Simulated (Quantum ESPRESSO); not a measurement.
# Carriers in Sc2AsP (invented, CuAu-ordered zincblende type), part 3 of 6

How do electrons and holes move in Sc2AsP (invented, CuAu-ordered zincblende type)? Find the band edges, their curvature and the transport coefficients against doping.

Quantum ESPRESSO 7.5; DFT PBEsol, scalar-relativistic, plane waves, GBRV ultrasoft pseudopotentials.

So far, gap on the ground-state mesh (eV): step 2 (a first look on a coarse mesh) 1.59; step 3 (relaxing the structure) 1.35. The relaxed cell has a = 4.219, c = 5.929 Å (conventional setting).

**4. Ground state**

The self-consistent density of the unstrained cell, on which its band runs build.

scf.in reads:

```
 &control
    calculation='scf',
    prefix='x',
    outdir='./tmp',
    pseudo_dir='./pseudo',
    tprnfor=.true.,
    tstress=.true.,
 /
 &system
    ibrav=0,
    nat=4,
    ntyp=3,
    ecutwfc=40.0,
    ecutrho=240.0,
    occupations='fixed',
    nbnd=18,
 /
 &electrons
    conv_thr=1.0d-12,
    mixing_beta=0.7,
    electron_maxstep=100,
 /
ATOMIC_SPECIES
 P      30.9738  P.upf
 As     74.9216  As.upf
 Sc     44.9559  Sc.upf
CELL_PARAMETERS angstrom
     4.218539363    0.000000000    0.000000000
     0.000000000    4.218539363    0.000000000
     0.000000000    0.000000000    5.928812734
ATOMIC_POSITIONS crystal
 P      0.000000000   0.000000000   0.000000000
 As     0.500000000   0.500000000   0.500000000
 Sc     0.000000000   0.500000000   0.240185600
 Sc     0.500000000   0.000000000   0.759814400
K_POINTS automatic
 6 6 4 0 0 0
```

Launch:

```bash
$ OMP_NUM_THREADS=1 mpirun -n 4 pw.x -nk 4 -in scf.in > scf.out
```

The log of the run:

```text
[banner, memory and clock lines left out]
Program PWSCF v.7.5

     Message from routine setup:
     using ibrav=0 with symmetry is DISCOURAGED, use correct ibrav instead

     G-vector sticks info

     bravais-lattice index     =            0
     lattice parameter (alat)  =       7.9719  a.u.
     unit-cell volume          =     712.0140 (a.u.)^3
     number of atoms/cell      =            4
     number of atomic types    =            3
     number of electrons       =        32.00
     number of Kohn-Sham states=           18
     kinetic-energy cutoff     =      40.0000  Ry
     charge density cutoff     =     240.0000  Ry
     scf convergence threshold =      1.0E-12
     mixing beta               =       0.7000
     number of iterations used =            8  plain     mixing
     Exchange-correlation= SLA  PW   PSX  PSC
                           (   1   4  10   8   0   0   0)

     celldm(1)=   7.971884  celldm(2)=   0.000000  celldm(3)=   0.000000
     celldm(4)=   0.000000  celldm(5)=   0.000000  celldm(6)=   0.000000

     crystal axes: (cart. coord. in units of alat)
               a(1) = (   1.000000   0.000000   0.000000 )
               a(2) = (   0.000000   1.000000   0.000000 )
               a(3) = (   0.000000   0.000000   1.405418 )

     reciprocal axes: (cart. coord. in units 2 pi/alat)
               b(1) = (  1.000000  0.000000  0.000000 )
               b(2) = (  0.000000  1.000000  0.000000 )
               b(3) = (  0.000000  0.000000  0.711532 )

     PseudoPot. # 1 for P  read from file:
     ./pseudo/P.upf
     Pseudo is Ultrasoft + core correction, Zval =  5.0
     Using radial grid of  903 points,  6 beta functions with:
                l(1) =   0
                l(2) =   0
                l(3) =   1
                l(4) =   1
                l(5) =   2
                l(6) =   2
     Q(r) pseudized with  8 coefficients,  rinner =    1.300   1.300   1.300
                                                       1.300   1.300

     PseudoPot. # 2 for As read from file:
     ./pseudo/As.upf
     Pseudo is Ultrasoft + core correction, Zval =  5.0
     Using radial grid of  875 points,  6 beta functions with:
                l(1) =   0
                l(2) =   0
                l(3) =   1
                l(4) =   1
                l(5) =   2
                l(6) =   2
     Q(r) pseudized with  8 coefficients,  rinner =    1.300   1.300   1.300
                                                       1.300   1.300

     PseudoPot. # 3 for Sc read from file:
     ./pseudo/Sc.upf
     Pseudo is Ultrasoft + core correction, Zval = 11.0
     Using radial grid of  849 points,  6 beta functions with:
                l(1) =   0
                l(2) =   0
                l(3) =   1
                l(4) =   1
                l(5) =   2
                l(6) =   2
     Q(r) pseudized with  6 coefficients,  rinner =    1.200   1.200   1.200
                                                       1.200   1.200

     atomic species   valence    mass     pseudopotential
     P                 5.00    30.97380     P ( 1.00)
     As                5.00    74.92160     As( 1.00)
     Sc               11.00    44.95590     Sc( 1.00)

      8 Sym. Ops. (no inversion) found

   Cartesian axes

     site n.     atom                  positions (alat units)
         1        P      tau(   1) = (   0.0000000   0.0000000   0.0000000  )
         2        As     tau(   2) = (   0.5000000   0.5000000   0.7027092  )
         3        Sc     tau(   3) = (   0.0000000   0.5000000   0.3375613  )
         4        Sc     tau(   4) = (   0.5000000   0.0000000   1.0678571  )

     number of k points=    30
                       cart. coord. in units 2pi/alat
        k(    1) = (   0.0000000   0.0000000   0.0000000), wk =   0.0138889
        k(    2) = (   0.0000000   0.0000000   0.1778830), wk =   0.0277778
        k(    3) = (   0.0000000   0.0000000  -0.3557659), wk =   0.0138889
        k(    4) = (   0.0000000   0.1666667   0.0000000), wk =   0.0555556
        k(    5) = (   0.0000000   0.1666667   0.1778830), wk =   0.1111111
        k(    6) = (   0.0000000   0.1666667  -0.3557659), wk =   0.0555556
        k(    7) = (   0.0000000   0.3333333   0.0000000), wk =   0.0555556
        k(    8) = (   0.0000000   0.3333333   0.1778830), wk =   0.1111111
        k(    9) = (   0.0000000   0.3333333  -0.3557659), wk =   0.0555556
        k(   10) = (   0.0000000  -0.5000000   0.0000000), wk =   0.0277778
        k(   11) = (   0.0000000  -0.5000000   0.1778830), wk =   0.0555556
        k(   12) = (   0.0000000  -0.5000000  -0.3557659), wk =   0.0277778
        k(   13) = (   0.1666667   0.1666667   0.0000000), wk =   0.0555556
        k(   14) = (   0.1666667   0.1666667   0.1778830), wk =   0.1111111
        k(   15) = (   0.1666667   0.1666667  -0.3557659), wk =   0.0555556
        k(   16) = (   0.1666667   0.3333333   0.0000000), wk =   0.1111111
[...]
k(   23) = (   0.3333333   0.3333333   0.1778830), wk =   0.1111111
        k(   24) = (   0.3333333   0.3333333  -0.3557659), wk =   0.0555556
        k(   25) = (   0.3333333  -0.5000000   0.0000000), wk =   0.0555556
        k(   26) = (   0.3333333  -0.5000000   0.1778830), wk =   0.1111111
        k(   27) = (   0.3333333  -0.5000000  -0.3557659), wk =   0.0555556
        k(   28) = (  -0.5000000  -0.5000000   0.0000000), wk =   0.0138889
        k(   29) = (  -0.5000000  -0.5000000   0.1778830), wk =   0.0277778
        k(   30) = (  -0.5000000  -0.5000000  -0.3557659), wk =   0.0138889

     Dense  grid:    44631 G-vectors     FFT dimensions: (  40,  40,  60)

     Smooth grid:    24273 G-vectors     FFT dimensions: (  36,  36,  45)

     Check: negative core charge=   -0.000002

     Initial potential from superposition of free atoms

     starting charge      31.9951, renormalised to      32.0000
     Starting wfcs are   34 randomized atomic wfcs

     per-process dynamical memory:    65.1 Mb

     Self-consistent Calculation

     iteration #  1     ecut=    40.00 Ry     beta= 0.70
     Davidson diagonalization with overlap
     ethr =  1.00E-02,  avg # of iterations =  2.0

     total energy              =    -244.03820967 Ry
     estimated scf accuracy    <       0.37839070 Ry

     iteration #  2     ecut=    40.00 Ry     beta= 0.70
     Davidson diagonalization with overlap
     ethr =  1.18E-03,  avg # of iterations =  4.8

     total energy              =    -244.05714026 Ry
     estimated scf accuracy    <       0.65217976 Ry

     iteration #  3     ecut=    40.00 Ry     beta= 0.70
     Davidson diagonalization with overlap
[...]
total energy              =    -244.20260312 Ry
     estimated scf accuracy    <       0.00000006 Ry

     iteration # 12     ecut=    40.00 Ry     beta= 0.70
     Davidson diagonalization with overlap
     ethr =  1.92E-10,  avg # of iterations =  4.2

     total energy              =    -244.20260315 Ry
     estimated scf accuracy    <       0.00000003 Ry

     iteration # 13     ecut=    40.00 Ry     beta= 0.70
     Davidson diagonalization with overlap
     ethr =  9.64E-11,  avg # of iterations =  1.7

     total energy              =    -244.20260314 Ry
     estimated scf accuracy    <       0.00000002 Ry

     iteration # 14     ecut=    40.00 Ry     beta= 0.70
     Davidson diagonalization with overlap
     ethr =  6.39E-11,  avg # of iterations =  2.9

     total energy              =    -244.20260315 Ry
     estimated scf accuracy    <          1.8E-09 Ry

     iteration # 15     ecut=    40.00 Ry     beta= 0.70
     Davidson diagonalization with overlap
     ethr =  5.57E-12,  avg # of iterations =  7.6

     total energy              =    -244.20260315 Ry
     estimated scf accuracy    <          1.1E-09 Ry

     iteration # 16     ecut=    40.00 Ry     beta= 0.70
     Davidson diagonalization with overlap
     ethr =  3.46E-12,  avg # of iterations =  3.6

     total energy              =    -244.20260315 Ry
     estimated scf accuracy    <          5.9E-11 Ry

     iteration # 17     ecut=    40.00 Ry     beta= 0.70
     Davidson diagonalization with overlap
     ethr =  1.85E-13,  avg # of iterations =  8.7

     total energy              =    -244.20260315 Ry
     estimated scf accuracy    <          1.6E-10 Ry

     iteration # 18     ecut=    40.00 Ry     beta= 0.70
     Davidson diagonalization with overlap
     ethr =  1.85E-13,  avg # of iterations =  1.2

     total energy              =    -244.20260315 Ry
     estimated scf accuracy    <          9.8E-11 Ry

     iteration # 19     ecut=    40.00 Ry     beta= 0.70
     Davidson diagonalization with overlap
     ethr =  1.85E-13,  avg # of iterations =  3.7

     End of self-consistent calculation

          k = 0.0000 0.0000 0.0000 (  2987 PWs)   bands (ev):

   -43.5246 -43.5213 -22.2770 -22.2537 -22.2537 -22.2358 -22.2272 -22.2272
    -4.3194  -3.1416   2.6891   4.2465   4.2465   4.3138   4.8768   4.8768
     6.3228   7.6517

          k = 0.0000 0.0000 0.1779 (  3023 PWs)   bands (ev):

   -43.5242 -43.5218 -22.2712 -22.2527 -22.2527 -22.2419 -22.2283 -22.2283
    -4.1974  -3.2957   2.8251   3.9231   4.2791   4.2791   4.7825   4.7825
     6.4750   7.4624

          k = 0.0000 0.0000-0.3558 (  3030 PWs)   bands (ev):

   -43.5233 -43.5226 -22.2586 -22.2547 -22.2515 -22.2515 -22.2295 -22.2295
    -4.0098  -3.5151   3.2337   3.2979   4.3263   4.3263   4.6776   4.6776
     6.8637   6.9942

          k = 0.0000 0.1667 0.0000 (  3030 PWs)   bands (ev):

   -43.5242 -43.5213 -22.2742 -22.2582 -22.2529 -22.2380 -22.2328 -22.2275
    -4.2035  -3.1392   2.8894   3.9096   4.2928   4.3432   4.4339   4.8597
     6.4126   7.5224

          k = 0.0000 0.1667 0.1779 (  3035 PWs)   bands (ev):

   -43.5238 -43.5217 -22.2711 -22.2569 -22.2521 -22.2440 -22.2314 -22.2283
    -4.0972  -3.2657   2.9364   3.6287   4.3088   4.3245   4.4929   4.7751
     6.7079   7.5300

          k = 0.0000 0.1667-0.3558 (  3044 PWs)   bands (ev):

   -43.5231 -43.5225 -22.2648 -22.2597 -22.2511 -22.2472 -22.2319 -22.2293
    -3.9422  -3.4412   3.1719   3.1949   4.3240   4.3330   4.5228   4.6869
     7.0739   7.2044

          k = 0.0000 0.3333 0.0000 (  3032 PWs)   bands (ev):

   -43.5232 -43.5215 -22.2706 -22.2636 -22.2511 -22.2467 -22.2410 -22.2281
    -3.9277  -3.1682   3.3632   3.3978   3.6645   4.3107   4.3819   4.8380
     6.8124   7.3432

          k = 0.0000 0.3333 0.1779 (  3042 PWs)   bands (ev):

   -43.5230 -43.5218 -22.2751 -22.2622 -22.2508 -22.2482 -22.2364 -22.2284
    -3.8701  -3.2205   3.0017   3.1616   4.1020   4.3621   4.4724   4.7682
     7.1469   7.5485

          k = 0.0000 0.3333-0.3558 (  3022 PWs)   bands (ev):

[...]
7.5191   7.6660

          k = 0.0000-0.5000 0.0000 (  3052 PWs)   bands (ev):

[...]
7.3280   7.6021

          k = 0.0000-0.5000 0.1779 (  3024 PWs)   bands (ev):

[...]
7.5963   7.7057

          k = 0.0000-0.5000-0.3558 (  3012 PWs)   bands (ev):

[...]
7.8296   7.9209

          k = 0.1667 0.1667 0.0000 (  3035 PWs)   bands (ev):

[...]
6.4080   7.2582

          k = 0.1667 0.1667 0.1779 (  3035 PWs)   bands (ev):

[...]
k = 0.1667 0.1667-0.3558 (  3040 PWs)   bands (ev):

[...]
k = 0.1667 0.3333 0.0000 (  3043 PWs)   bands (ev):

[...]
k = 0.1667 0.3333 0.1779 (  3047 PWs)   bands (ev):

[...]
k = 0.1667 0.3333-0.3558 (  3032 PWs)   bands (ev):

[...]
k = 0.1667-0.5000 0.0000 (  3044 PWs)   bands (ev):

[...]
k = 0.1667-0.5000 0.1779 (  3048 PWs)   bands (ev):

[...]
k = 0.1667-0.5000-0.3558 (  3040 PWs)   bands (ev):

[...]
k = 0.3333 0.3333 0.0000 (  3048 PWs)   bands (ev):

[...]
k = 0.3333 0.3333 0.1779 (  3050 PWs)   bands (ev):

[...]
6.6495   6.8634

          k = 0.3333 0.3333-0.3558 (  3052 PWs)   bands (ev):

[...]
7.0086   7.1867

          k = 0.3333-0.5000 0.0000 (  3056 PWs)   bands (ev):

[...]
6.3800   6.5514

          k = 0.3333-0.5000 0.1779 (  3046 PWs)   bands (ev):

[...]
6.5553   6.7291

          k = 0.3333-0.5000-0.3558 (  3060 PWs)   bands (ev):

   -43.5216 -43.5216 -22.2765 -22.2652 -22.2612 -22.2485 -22.2460 -22.2379
    -3.5393  -3.0033   3.1959   3.3525   3.6732   3.9139   4.6908   4.6946
     6.7039   6.8968

          k =-0.5000-0.5000 0.0000 (  3048 PWs)   bands (ev):

   -43.5214 -43.5214 -22.2852 -22.2631 -22.2585 -22.2506 -22.2506 -22.2354
    -3.4734  -2.9332   2.6698   2.6698   4.8363   4.8363   4.8414   4.8481
     6.2240   6.4138

          k =-0.5000-0.5000 0.1779 (  3064 PWs)   bands (ev):

   -43.5214 -43.5214 -22.2817 -22.2621 -22.2607 -22.2506 -22.2506 -22.2378
    -3.4736  -2.9330   2.8978   2.8978   4.4197   4.4197   4.7432   4.7558
     6.2933   6.4885

          k =-0.5000-0.5000-0.3558 (  3080 PWs)   bands (ev):

   -43.5214 -43.5214 -22.2755 -22.2683 -22.2577 -22.2507 -22.2507 -22.2408
    -3.4738  -2.9328   3.3723   3.3723   3.7732   3.7732   4.6565   4.6739
     6.3521   6.5494

     highest occupied, lowest unoccupied level (ev):     4.8768    6.2240

!    total energy              =    -244.20260315 Ry
     estimated scf accuracy    <          9.5E-13 Ry

     The total energy is the sum of the following terms:
     one-electron contribution =    -103.88225670 Ry
     hartree contribution      =      57.82984484 Ry
     xc contribution           =     -63.55568301 Ry
     ewald contribution        =    -134.59450827 Ry

     convergence has been achieved in  19 iterations

     Forces acting on atoms (cartesian axes, Ry/au):

     atom    1 type  1   force =     0.00000000    0.00000000    0.00000000
     atom    2 type  2   force =     0.00000000    0.00000000    0.00000000
     atom    3 type  3   force =     0.00000000    0.00000000   -0.00000755
     atom    4 type  3   force =     0.00000000    0.00000000    0.00000755

     Total force =     0.000011     Total SCF correction =     0.000000

     Computing stress (Cartesian axis) and pressure

          total   stress  (Ry/bohr**3)                   (kbar)     P=       -0.66
  -0.00000448   0.00000000   0.00000000           -0.66        0.00        0.00
   0.00000000  -0.00000448   0.00000000            0.00       -0.66        0.00
   0.00000000   0.00000000  -0.00000449            0.00        0.00       -0.66

     XML data file, charge density, pseudopotentials, collected wavefunctions
```

Run time: 19 s. Hardware: 4 MPI ranks of Arm Neoverse V2, shared host; peak memory 0.11 GiB.

At this level the gap is 1.35 eV on the k-mesh of the self-consistent run, which can miss the band edges.

(Continued in part 4 of 6.)

[Launcher and loader lines and one remark on files are left out of these logs.]

[Logs are printed without paths, hosts, clocks, repeated set-up lines and the standing remarks that a program may print on its own settings, such as how far it seeks lower states.]

[Hosts, paths, dates, database ids (printed as entryN), source tags and the programs' standing remarks are cut or masked in the printed files.]
